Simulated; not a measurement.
# Be chain started as a zigzag under tension and compression, part 3 of 4

Wanted: energy, moment and open channels of the Be chain started as a zigzag from 12 % compression to 30 % stretch.

DFT PBE, plane waves, PAW; relaxation of a chain's period (the session's first sound run).

So far, conductance of the lead as this run defines it (G₀): step 4 (the chain at a fixed length, period over the relaxed period …) 3.50; step 6 (period over the relaxed period 0.92, k-mesh 1×1×41) 3.17; step 8 (period over the relaxed period 0.96, k-mesh 1×1×39) 3.00.

### Step 9. Strain along the wire, period over the relaxed period 1, k-mesh 1×1×38

This step: DFT PBE, plane waves, PAW; relaxation at a fixed period.

The period is set to 1.0 times the relaxed one and the atoms relax within it, as the point of reference.

input.yaml reads:

```yaml
crystal:
  lattice:
    - [9.0, 0.0, 0.0]
    - [0.0, 7.5, 0.0]
    - [0.0, 0.0, 2.1597134297]
  atoms:
    - { symbol: Be, position: [0.402522054, 0.5, 0.0], spin: 0.5 }
    - { symbol: Be, position: [0.597477946, 0.5, 0.5], spin: 0.5 }
magnetization:
  spin_polarized: true
kpoints:
  mp_grid: { grid: [1, 1, 38] }
scf:
  occupations: { method: fermi_dirac, width: 0.05 }
hamiltonian:
  xc: pbe
relax:
  max_steps: 40
```

Command:

```
$ dft run input.yaml --threads 4 --pin off --max-ram 8192MiB --backend cpu --events-out ev --progress --plain --runs-dir out
```

Numbers of over 12 decimals in the logs are rounded to 6 here.

What it wrote:

```text
[...]
Crystal: 2 atoms, lattice volume = 145.781 Å³
Basis set: ecut = 420 eV, 2873 PW (Γ), exchange–correlation on 128×108×30 points (8 copies of the dense FFT grid, shifted against one another)
Bands: 7, of which v1, the nominal top of the filled ones, is band 2 counted from 1 (1 counted from 0)
Symmetry: 8 space group operations
[...]
k-points: 20 of 38
[...]
--- Forces (eV/Å), atoms counted from 1 ---
  atom   1  Be    -0.00716158     0.00000000     0.00000000
  atom   2  Be     0.00716158     0.00000000     0.00000000
  max |Σ_I F_I| component: 8.67e-19 eV/Å
--- Relaxed structure (2 steps of the walk, 2 accepted, 0 SCFs on fresh bases) ---
  F+E_penalty+E_count = -181.90493821 eV   max|allowed force component| = 7.162e-3 eV/Å
  atoms:
    - { symbol: Be, position: [0.402422, 0.5, 0.0] }
    - { symbol: Be, position: [0.597578, 0.5, 0.5] }
[key lines of the parts left out:]
SCF converged after 8 iterations
Magnetization: 0.0000 μB (2.0000 up, 2.0000 down)
Free energy (F): -181.904938 eV
Fermi energy:    -3.090338 eV
```

Run time: 2.7 s. Hardware: 4 threads of Arm Neoverse V2, shared host; peak memory 0.36 GiB.

Hardly anything moved in the relaxation; the energy changed by under 0.2 meV an atom.

No moment survives the cycle: this start ends non-magnetic.

### Step 10. At a set period, period over the relaxed period 1, k-mesh 1×1×38

This step: DFT PBE, plane waves, PAW; channels and complex bands of a perfect chain.

The period is set to 1.0 times the relaxed one, as the point of reference.

input.yaml, the sections that differ from step 9:

```yaml
crystal:
  lattice:
    - [9.0, 0.0, 0.0]
    - [0.0, 7.5, 0.0]
    - [0.0, 0.0, 2.1597134297]
  atoms:
    - { symbol: Be, position: [0.4024224086, 0.5, 0.0], spin: 0.5 }
    - { symbol: Be, position: [0.5975775914, 0.5, 0.5], spin: 0.5 }
output:
  transmission:
    e_range: [-2, 2]
    de: 0.035
    kmesh: [1, 1]
    reduced_basis: true
    leads: [[0, 0]]
  stress: true
# magnetization, kpoints, scf, hamiltonian: as in step 9
# relax: removed
```

What it wrote:

```text
[...]
Crystal: 2 atoms, lattice volume = 145.781 Å³
Basis set: ecut = 420 eV, 2873 PW (Γ)
Bands: 7, of which v1, the nominal top of the filled ones, is band 2 counted from 1 (1 counted from 0)
Symmetry: 8 space group operations
[...]
k-points: 20 of 38
[...]
Starting moments: Σ|m| = 1 μB on 2 of 2 sites
[...]
--- Transmission ---
  basis      : 595 plane waves across, 3 finite elements along
  points     : 1, standing for a mesh of 1 x 1
[...]
crystal 0  : Be2, at the sites [0, 0], period 2.1597 Å: whole cells are its period
[...]
filled         : 1.1 meV over the level at which it is neutral
    channels       : 3.000000e0 up, 3.000000e0 down
[...]
[key lines of the parts left out:]
SCF converged after 14 iterations
Magnetization: -0.0000 μB (2.0000 up, 2.0000 down)
Free energy (F): -181.904933 eV
Fermi energy:    -3.090422 eV
P = ⅓ Tr σ = 0.0761 GPa (0.761 kbar)
```

Run time: 25 s. Hardware: 4 threads; peak memory 0.46 GiB.

The open channels of the lead by energy, zero at the Fermi level:

```tsv
energy (eV)	spin up	spin down
-2.00	1	1
-1.90	1	1
-1.79	1	1
-1.69	2	2
-1.58	2	2
-1.48	2	2
-1.37	2	2
-1.23	2	2
-1.12	2	2
-1.02	2	2
-0.92	2	2
-0.81	2	2
-0.70	2	2
-0.60	2	2
-0.49	2	2
-0.39	3	3
-0.28	3	3
-0.18	3	3
-0.07	3	3
-0.01	3	3
0.07	3	3
0.17	3	3
0.28	1	1
0.38	2	2
0.48	2	2
0.59	2	2
0.69	2	2
0.80	2	2
0.91	2	2
1.01	2	2
1.11	2	2
1.22	2	2
1.36	2	2
1.47	2	2
1.57	2	2
1.68	2	2
1.78	2	2
1.89	2	2
1.99	2	2
```

At the computed energy nearest the Fermi level there are 3 spin-up and 3 spin-down channels, and the thermal average gives 3.00 G₀.

For the conductance of the lead as this run defines it, step 4 gave 3.50 G₀; this run, with period over the relaxed period 1 and k-mesh 1×1×38, gives 3.00 G₀ (-14 %).

### Step 11. At a strained period, period over the relaxed period 1.04, k-mesh 1×1×36

This step: DFT PBE, plane waves, PAW; relaxation at a fixed period.

The period is set to 1.04 times the relaxed one and the atoms relax within it: the two rows can move towards or away from each other, so bond angles take up part of the strain.

The cell differs from the one that the last finished run ended in (c 2.160 → 2.246 Å).

input.yaml, the sections that differ from step 10:

```yaml
crystal:
  lattice:
    - [9.0, 0.0, 0.0]
    - [0.0, 7.5, 0.0]
    - [0.0, 0.0, 2.2461019668]
  atoms:
    - { symbol: Be, position: [0.402522054, 0.5, 0.0], spin: 0.5 }
    - { symbol: Be, position: [0.597477946, 0.5, 0.5], spin: 0.5 }
kpoints:
  mp_grid: { grid: [1, 1, 36] }
relax:
  max_steps: 40
# magnetization, scf, hamiltonian: as in step 10
# output: removed
```

What it wrote:

```text
[...]
Crystal: 2 atoms, lattice volume = 151.612 Å³
Basis set: ecut = 420 eV, 2969 PW (Γ), exchange–correlation on 128×108×32 points (8 copies of the dense FFT grid, shifted against one another)
Bands: 7, of which v1, the nominal top of the filled ones, is band 2 counted from 1 (1 counted from 0)
Symmetry: 8 space group operations
[...]
k-points: 19 of 36
[...]
--- Forces (eV/Å), atoms counted from 1 ---
  atom   1  Be    -0.00034097     0.00000000     0.00000000
  atom   2  Be     0.00034097     0.00000000     0.00000000
  max |Σ_I F_I| component: 5.42e-20 eV/Å
--- Relaxed structure (3 steps of the walk, 3 accepted, 0 SCFs on fresh bases) ---
  F+E_penalty+E_count = -181.87326594 eV   max|allowed force component| = 3.410e-4 eV/Å
  atoms:
    - { symbol: Be, position: [0.403369, 0.5, 0.0] }
    - { symbol: Be, position: [0.596631, 0.5, 0.5] }
[key lines of the parts left out:]
SCF converged after 10 iterations
Magnetization: -0.0000 μB (2.0000 up, 2.0000 down)
Free energy (F): -181.873266 eV
Fermi energy:    -3.100400 eV
```

It took 4.6 s on 4 threads; peak memory 0.36 GiB.

The relaxation ends 0.3 meV an atom lower, with a largest force component of 3.4e-4 eV/Å.

### Step 12. At a set period, period over the relaxed period 1.04, k-mesh 1×1×36

This step: DFT PBE, plane waves, PAW; channels and complex bands of a perfect chain.

The period is set to 1.04 times the relaxed one: the two rows can move towards or away from each other, so bond angles take up part of the strain.

input.yaml, the sections that differ from step 11:

```yaml
crystal:
  lattice:
    - [9.0, 0.0, 0.0]
    - [0.0, 7.5, 0.0]
    - [0.0, 0.0, 2.2461019668]
  atoms:
    - { symbol: Be, position: [0.4033686309, 0.5, 0.0], spin: 0.5 }
    - { symbol: Be, position: [0.5966313691, 0.5, 0.5], spin: 0.5 }
output:
  transmission:
    e_range: [-2, 2]
    de: 0.035
    kmesh: [1, 1]
    reduced_basis: true
    leads: [[0, 0]]
  stress: true
# magnetization, kpoints, scf, hamiltonian: as in step 11
# relax: removed
```

What it wrote:

```text
[...]
Crystal: 2 atoms, lattice volume = 151.612 Å³
Basis set: ecut = 420 eV, 2969 PW (Γ)
Bands: 7, of which v1, the nominal top of the filled ones, is band 2 counted from 1 (1 counted from 0)
Symmetry: 8 space group operations
[...]
k-points: 19 of 36
[...]
Starting moments: Σ|m| = 1 μB on 2 of 2 sites
[...]
--- Transmission ---
  basis      : 595 plane waves across, 3 finite elements along
  points     : 1, standing for a mesh of 1 x 1
[...]
crystal 0  : Be2, at the sites [0, 0], period 2.2461 Å: whole cells are its period
[...]
filled         : 1.1 meV under the level at which it is neutral
    channels       : 3.000000e0 up, 3.000000e0 down
[...]
[key lines of the parts left out:]
SCF converged after 16 iterations
Magnetization: 0.0000 μB (2.0000 up, 2.0000 down)
Free energy (F): -181.873322 eV
Fermi energy:    -3.100480 eV
P = ⅓ Tr σ = -0.4640 GPa (-4.640 kbar)
```

It took 25 s on 4 threads; peak memory 0.46 GiB.

At the computed energy nearest the Fermi level there are 3 spin-up and 3 spin-down channels, and the thermal average gives 3.00 G₀. The change of length costs 0.033 eV a cell and leaves no moment.

For the conductance of the lead as this run defines it, step 4 gave 3.50 G₀; this run, with period over the relaxed period 1.04 and k-mesh 1×1×36, gives 3.00 G₀ (-14 %).

### Step 13. At a strained period, period over the relaxed period 1.08, k-mesh 1×1×35

This step: DFT PBE, plane waves, PAW; relaxation at a fixed period.

The period is set to 1.08 times the relaxed one and the atoms relax within it: the two rows can move towards or away from each other, so bond angles take up part of the strain.

The cell differs from the one that the last finished run ended in (c 2.246 → 2.332 Å).

input.yaml, the sections that differ from step 12:

```yaml
crystal:
  lattice:
    - [9.0, 0.0, 0.0]
    - [0.0, 7.5, 0.0]
    - [0.0, 0.0, 2.332490504]
  atoms:
    - { symbol: Be, position: [0.402522054, 0.5, 0.0], spin: 0.5 }
    - { symbol: Be, position: [0.597477946, 0.5, 0.5], spin: 0.5 }
kpoints:
  mp_grid: { grid: [1, 1, 35] }
relax:
  max_steps: 40
# magnetization, scf, hamiltonian: as in step 12
# output: removed
```

What it wrote:

```text
[...]
Crystal: 2 atoms, lattice volume = 157.443 Å³
Basis set: ecut = 420 eV, 3037 PW (Γ), exchange–correlation on 128×108×32 points (8 copies of the dense FFT grid, shifted against one another)
Bands: 7, of which v1, the nominal top of the filled ones, is band 2 counted from 1 (1 counted from 0)
Symmetry: 8 space group operations
[...]
k-points: 18 of 35
[...]
--- Forces (eV/Å), atoms counted from 1 ---
  atom   1  Be     0.00271008    -0.00000000    -0.00000000
  atom   2  Be    -0.00271008     0.00000000     0.00000000
  max |Σ_I F_I| component: 4.34e-19 eV/Å
--- Relaxed structure (4 steps of the walk, 4 accepted, 0 SCFs on fresh bases) ---
  F+E_penalty+E_count = -181.79288111 eV   max|allowed force component| = 2.710e-3 eV/Å
  atoms:
    - { symbol: Be, position: [0.404562, 0.500000, 0] }
    - { symbol: Be, position: [0.595438, 0.500000, 0.5] }
[key lines of the parts left out:]
SCF converged after 2 iterations
Magnetization: -0.0000 μB (2.0000 up, 2.0000 down)
Free energy (F): -181.792881 eV
Fermi energy:    -3.100605 eV
```

Run time: 4.2 s. Hardware: 4 threads; peak memory 0.36 GiB.

The relaxation ends 1.8 meV an atom lower, with a largest force component of 0.0027 eV/Å.

### Step 14. At a set period, period over the relaxed period 1.08, k-mesh 1×1×35

This step: DFT PBE, plane waves, PAW; channels and complex bands of a perfect chain.

The period is set to 1.08 times the relaxed one: the two rows can move towards or away from each other, so bond angles take up part of the strain.

input.yaml, the sections that differ from step 13:

```yaml
crystal:
  lattice:
    - [9.0, 0.0, 0.0]
    - [0.0, 7.5, 0.0]
    - [0.0, 0.0, 2.332490504]
  atoms:
    - { symbol: Be, position: [0.4045621976, 0.5, 0.0], spin: 0.5 }
    - { symbol: Be, position: [0.5954378024, 0.5, 0.5], spin: 0.5 }
output:
  transmission:
    e_range: [-2, 2]
    de: 0.035
    kmesh: [1, 1]
    reduced_basis: true
    leads: [[0, 0]]
  stress: true
# magnetization, kpoints, scf, hamiltonian: as in step 13
# relax: removed
```

What it wrote:

```text
[...]
Crystal: 2 atoms, lattice volume = 157.443 Å³
Basis set: ecut = 420 eV, 3037 PW (Γ)
Bands: 7, of which v1, the nominal top of the filled ones, is band 2 counted from 1 (1 counted from 0)
Symmetry: 8 space group operations
[...]
k-points: 18 of 35
[...]
Starting moments: Σ|m| = 1 μB on 2 of 2 sites
[...]
--- Transmission ---
  basis      : 595 plane waves across, 3 finite elements along
  points     : 1, standing for a mesh of 1 x 1
[...]
crystal 0  : Be2, at the sites [0, 0], period 2.3325 Å: whole cells are its period
[...]
filled         : 1.3 meV under the level at which it is neutral
    channels       : 3.000000e0 up, 3.000000e0 down
[...]
[key lines of the parts left out:]
SCF converged after 18 iterations
Magnetization: 0.0000 μB (2.0000 up, 2.0000 down)
Free energy (F): -181.792943 eV
Fermi energy:    -3.100682 eV
P = ⅓ Tr σ = -0.8450 GPa (-8.450 kbar)
```

It took 24 s on 4 threads; peak memory 0.45 GiB; 76 s of CPU time.

At the computed energy nearest the Fermi level there are 3 spin-up and 3 spin-down channels, and the thermal average gives 3.00 G₀. The change of length costs 0.114 eV a cell and leaves no moment.

Between step 4 and this run (period over the relaxed period 1.08 and k-mesh 1×1×35) the value for the conductance of the lead as this run defines it moves from 3.50 G₀ to 3.00 G₀ (-14 %).

### Step 15. Strain along the wire, period over the relaxed period 1.13, k-mesh 1×1×33

This step: DFT PBE, plane waves, PAW; relaxation at a fixed period.

The period is set to 1.13 times the relaxed one and the atoms relax within it: the two rows can move towards or away from each other, so bond angles take up part of the strain.

The cell differs from the one that the last finished run ended in (c 2.332 → 2.440 Å).

input.yaml, the sections that differ from step 14:

```yaml
crystal:
  lattice:
    - [9.0, 0.0, 0.0]
    - [0.0, 7.5, 0.0]
    - [0.0, 0.0, 2.4404761755]
  atoms:
    - { symbol: Be, position: [0.402522054, 0.5, 0.0], spin: 0.5 }
    - { symbol: Be, position: [0.597477946, 0.5, 0.5], spin: 0.5 }
kpoints:
  mp_grid: { grid: [1, 1, 33] }
relax:
  max_steps: 40
# magnetization, scf, hamiltonian: as in step 14
# output: removed
```

What it wrote:

```text
[...]
Crystal: 2 atoms, lattice volume = 164.732 Å³
Basis set: ecut = 420 eV, 3191 PW (Γ), exchange–correlation on 128×108×36 points (8 copies of the dense FFT grid, shifted against one another)
Bands: 7, of which v1, the nominal top of the filled ones, is band 2 counted from 1 (1 counted from 0)
Symmetry: 8 space group operations
[...]
k-points: 17 of 33
[...]
--- Forces (eV/Å), atoms counted from 1 ---
  atom   1  Be     0.00270851     0.00000000    -0.00000000
  atom   2  Be    -0.00270851     0.00000000     0.00000000
  max |Σ_I F_I| component: 4.34e-19 eV/Å
--- Relaxed structure (4 steps of the walk, 4 accepted, 0 SCFs on fresh bases) ---
  F+E_penalty+E_count = -181.64475457 eV   max|allowed force component| = 2.709e-3 eV/Å
  atoms:
    - { symbol: Be, position: [0.406265, 0.5, 0] }
    - { symbol: Be, position: [0.593735, 0.5, 0.500000] }
[key lines of the parts left out:]
SCF converged after 9 iterations
Magnetization: 0.0002 μB (2.0001 up, 1.9999 down)
Free energy (F): -181.644755 eV
Fermi energy:    -3.100230 eV
```

Elapsed: 9.6 s, on 4 threads; peak memory 0.37 GiB; 36 s of CPU time.

The relaxation ends 5.5 meV an atom lower, with a largest force component of 0.0027 eV/Å.

### Step 16. The chain at a fixed length, period over the relaxed period 1.13, k-mesh 1×1×33

This step: DFT PBE, plane waves, PAW; channels and complex bands of a perfect chain.

The period is set to 1.13 times the relaxed one: the two rows can move towards or away from each other, so bond angles take up part of the strain.

input.yaml, the sections that differ from step 15:

```yaml
crystal:
  lattice:
    - [9.0, 0.0, 0.0]
    - [0.0, 7.5, 0.0]
    - [0.0, 0.0, 2.4404761755]
  atoms:
    - { symbol: Be, position: [0.406264592, 0.5, 0.0], spin: 0.5 }
    - { symbol: Be, position: [0.593735408, 0.5, 0.5], spin: 0.5 }
output:
  transmission:
    e_range: [-2, 2]
    de: 0.035
    kmesh: [1, 1]
    reduced_basis: true
    leads: [[0, 0]]
  stress: true
# magnetization, kpoints, scf, hamiltonian: as in step 15
# relax: removed
```

What it wrote:

```text
[...]
Crystal: 2 atoms, lattice volume = 164.732 Å³
Basis set: ecut = 420 eV, 3191 PW (Γ)
Bands: 7, of which v1, the nominal top of the filled ones, is band 2 counted from 1 (1 counted from 0)
Symmetry: 8 space group operations
[...]
k-points: 17 of 33
[...]
Starting moments: Σ|m| = 1 μB on 2 of 2 sites
[...]
--- Transmission ---
  basis      : 595 plane waves across, 4 finite elements along
  points     : 1, standing for a mesh of 1 x 1
[...]
crystal 0  : Be2, at the sites [0, 0], period 2.4405 Å: whole cells are its period
[...]
filled         : 0.2 meV under the level at which it is neutral
    channels       : 3.000000e0 up, 3.000000e0 down
[...]
[key lines of the parts left out:]
SCF converged after 31 iterations
Magnetization: 0.0010 μB (2.0005 up, 1.9995 down)
Free energy (F): -181.644795 eV
Fermi energy:    -3.100304 eV
P = ⅓ Tr σ = -1.1613 GPa (-11.613 kbar)
```

It took 32 s on 4 threads; peak memory 0.5 GiB.

At the computed energy nearest the Fermi level there are 3 spin-up and 3 spin-down channels, and the thermal average gives 2.99 G₀. The change of length costs 0.264 eV a cell and leaves no moment.

Between step 4 and this run (period over the relaxed period 1.13 and k-mesh 1×1×33) the value for the conductance of the lead as this run defines it moves from 3.50 G₀ to 2.99 G₀ (-15 %).

### Step 17. At a strained period, period over the relaxed period 1.2, k-mesh 1×1×31

This step: DFT PBE, plane waves, PAW; relaxation at a fixed period.

The period is set to 1.2 times the relaxed one and the atoms relax within it: the two rows can move towards or away from each other, so bond angles take up part of the strain.

The cell differs from the one that the last finished run ended in (c 2.440 → 2.592 Å).

input.yaml, the sections that differ from step 16:

```yaml
crystal:
  lattice:
    - [9.0, 0.0, 0.0]
    - [0.0, 7.5, 0.0]
    - [0.0, 0.0, 2.5916561156]
  atoms:
    - { symbol: Be, position: [0.402522054, 0.5, 0.0], spin: 0.5 }
    - { symbol: Be, position: [0.597477946, 0.5, 0.5], spin: 0.5 }
kpoints:
  mp_grid: { grid: [1, 1, 31] }
relax:
  max_steps: 40
# magnetization, scf, hamiltonian: as in step 16
# output: removed
```

What it wrote:

```text
[...]
Crystal: 2 atoms, lattice volume = 174.937 Å³
Basis set: ecut = 420 eV, 3443 PW (Γ), exchange–correlation on 128×108×36 points (8 copies of the dense FFT grid, shifted against one another)
Bands: 7, of which v1, the nominal top of the filled ones, is band 2 counted from 1 (1 counted from 0)
Symmetry: 8 space group operations
[...]
k-points: 16 of 31
[...]
--- Forces (eV/Å), atoms counted from 1 ---
  atom   1  Be    -0.00480522     0.00000000     0.00000000
  atom   2  Be     0.00480522     0.00000000     0.00000000
  max |Σ_I F_I| component: 0.00e0 eV/Å
--- Relaxed structure (4 steps of the walk, 4 accepted, 0 SCFs on fresh bases) ---
  F+E_penalty+E_count = -181.39397504 eV   max|allowed force component| = 4.805e-3 eV/Å
  atoms:
    - { symbol: Be, position: [0.409176, 0.5, 0.0] }
    - { symbol: Be, position: [0.590824, 0.5, 0.500000] }
[key lines of the parts left out:]
SCF converged after 3 iterations
Magnetization: 0.5117 μB (2.2559 up, 1.7441 down)
Free energy (F): -181.393975 eV
Fermi energy:    -3.048364 eV
```

The job ended after 4 s (4 threads; peak memory 0.37 GiB).

The relaxation ends 16 meV an atom lower, with a largest force component of 0.0048 eV/Å.

(Part 3 of 4 ends here.)

[Logs are printed without paths, hosts, clocks, repeated set-up lines and the standing remarks that a program may print on its own settings, such as how far it seeks lower states.]

[Hosts, paths, dates, database ids (printed as entryN), source tags and the programs' standing remarks are cut or masked in the printed files.]
